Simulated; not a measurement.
## 3-layer 1T-BiTeBr (AA) in a perpendicular field

Aim: how the 3-layer 1T-BiTeBr (AA) screens a field along its normal, and what the field does to its bands. A positive field points along +c.

Method: plane-wave DFT, PBE-D3(BJ), built-in PAW, in the first sound run; inputs show where later runs differ.

### Step 1. Starting point

The cell holds 9 atoms: 3 Br, 3 Bi and 3 Te. Its edges and angles: a = 4.296 Å, b = 4.296 Å, c = 62.632 Å, α = 90.0°, β = 90.0°, γ = 120.0°. Regions: layer 1: 1T-BiTeBr, 3 atoms (1 Br, 1 Bi and 1 Te); layer 2: 1T-BiTeBr, 3 atoms (1 Br, 1 Bi and 1 Te); layer 3: 1T-BiTeBr, 3 atoms (1 Br, 1 Bi and 1 Te). Vacuum lies along c.

Coordinates:

```cif
data_structure
_symmetry_space_group_name_H-M 'P 1'
_symmetry_Int_Tables_number 1
_cell_length_a 4.2965
_cell_length_b 4.2965
_cell_length_c 62.6325
_cell_angle_alpha 90.000
_cell_angle_beta 90.000
_cell_angle_gamma 120.000
_cell_volume 1001.29
loop_
_atom_site_label
_atom_site_type_symbol
_atom_site_fract_x
_atom_site_fract_y
_atom_site_fract_z
_atom_site_occupancy
Br1 Br 0.66667 0.33333 0.37361 1
Bi2 Bi 0.00000 0.00000 0.39698 1
Te3 Te 0.33333 0.66667 0.42328 1
Br4 Br 0.66667 0.33333 0.47517 1
Bi5 Bi 0.00000 0.00000 0.49854 1
Te6 Te 0.33333 0.66667 0.52483 1
Br7 Br 0.66667 0.33333 0.57672 1
Bi8 Bi 0.00000 0.00000 0.60010 1
Te9 Te 0.33333 0.66667 0.62639 1
```

### Step 2. Relaxing the slab

The starting cell is a guess, so the in-plane lattice and the atoms are relaxed first, with the slab cut off from its images along the normal.

File input.yaml:

```yaml
crystal:
  lattice:
    - [4.2965, 0.0, 0.0]
    - [-2.14825, 3.7208781474, 0.0]
    - [0.0, 0.0, 62.6324693023]
  atoms:
    - { symbol: Br, position: [0.6666666667, 0.3333333333, 0.3736081343] }
    - { symbol: Bi, position: [0.0, 0.0, 0.3969845995] }
    - { symbol: Te, position: [0.3333333333, 0.6666666667, 0.4232760323] }
    - { symbol: Br, position: [0.6666666667, 0.3333333333, 0.4751660509] }
    - { symbol: Bi, position: [0.0, 0.0, 0.4985425162] }
    - { symbol: Te, position: [0.3333333333, 0.6666666667, 0.5248339491] }
    - { symbol: Br, position: [0.6666666667, 0.3333333333, 0.5767239677] }
    - { symbol: Bi, position: [0.0, 0.0, 0.6001004329] }
    - { symbol: Te, position: [0.3333333333, 0.6666666667, 0.6263918657] }
  periodic: [true, true, false]
kpoints:
  mp_grid: { grid: [12, 12, 1] }
hamiltonian:
  xc: pbe
  dispersion: d3bj
scf:
  occupations: { method: fermi_dirac, width: 0.05 }
  convergence: { dr2_threshold: 1.0e-09 }
relax:
  f_tol: 0.004
  max_steps: 90
  cell: {}
output:
  write_potential: true
  write_density: true
  volumetric_format: npy
```

Launch:

```
$ dft run input.yaml --threads 4 --pin off --max-ram 12288MiB --backend cpu --events-out ev --progress --plain --runs-dir out
```

Planned after this: atoms held, field 0, start network; atoms held, field 0.03 V/Å; atoms held, field -0.03 V/Å; atoms held, field 0.15 V/Å; single point, field 0.25 V/Å; single point, field -0.25 V/Å; response, atoms held; field on, atoms free, field 0.1 V/Å; field on, atoms free, field -0.1 V/Å; response, atoms relaxed; with spin-orbit coupling; spin splitting near the zone centre, field 0; with spin-orbit coupling, field 0.2 V/Å; spin splitting near the zone centre, field 0.2 V/Å; the same run with other settings; varying the input. Settings of the main run: cutoff 420 eV, 12×12×1 k-mesh, smearing width 0.02585 eV, 3 layers, stack 3-layer 1T-BiTeBr (AA), PAW set soft 2.

**Question.** What will these runs give for the step between the vacuum levels?

The induced dipole equals that of a perfect conductor 17.12 Å thick, while the outer atoms lie 16.68 Å apart; an out-of-plane ε follows only once a thickness t is chosen, by 1 − 1/ε = 17.12 Å / t. The two faces differ: the vacuum level above lies 2.26 eV lower than the one below. The gap goes from 0.30 eV to 0.06 eV at -0.25 V/Å.

```
gap without field                                       : 0.301 eV
ionisation energy, upper face                           : 4.23 eV
electron affinity, upper face                           : 3.93 eV
step between the vacuum levels                          : -2.26 eV
equivalent conductor thickness, atoms held              : 17.1 Å
equivalent conductor thickness, atoms relaxed           : 17.5 Å
largest split over 2k that stays linear in k at 0 V/Å   : 1.33 eV Å
largest split over 2k that stays linear in k at 0.2 V/Å : 2.06 eV Å
```

Letting the atoms follow the field adds 0.35 Å to the equivalent conductor thickness: the ionic part of the response. With the field reversed the gap is 0.69 eV at 0.25 V/Å. Semilocal functionals give gaps that are too small, and excitons are not included. The field series itself is without spin-orbit coupling.

Measured cost of this study's runs, whether or not they are used above (BiTeBr, 9 atoms, k-mesh 12×12×1), all on 4 threads of Intel Xeon Platinum 8375C at 2.90GHz (Ice Lake), shared host:

| run | level | cutoff | runs | wall time |
| --- | --- | --- | --- | --- |
| cell relaxation | PBE-D3(BJ) | 420 eV | 1 | 4.4 min |
| SCF, bands and DOS | PBE-D3(BJ) | 420 eV | 2 | 56 to 61 s each |
| SCF and bands | PBE-D3(BJ) | 420 eV | 4 | 36 to 49 s each |
| relaxation of atoms | PBE-D3(BJ) | 420 eV | 2 | 58 to 62 s each |
| SCF and bands | PBE, spin-orbit | 420 eV | 2 | 3.9 to 4 min each |
| SCF and bands (altered settings) | PBE-D3(BJ) | 700 eV | 1 | 5 min |

[Logs are printed without paths, hosts, clocks, repeated set-up lines and the standing remarks that a program may print on its own settings, such as how far it seeks lower states.]

[Hosts, paths, dates, database ids (printed as entryN), source tags and the programs' standing remarks are cut or masked in the printed files.]

[Maps of the electrostatic potential energy from the program leave out the sawtooth potential of an applied field or a dipole correction, so their vacuum need not be flat; planar profiles and work functions include it.]
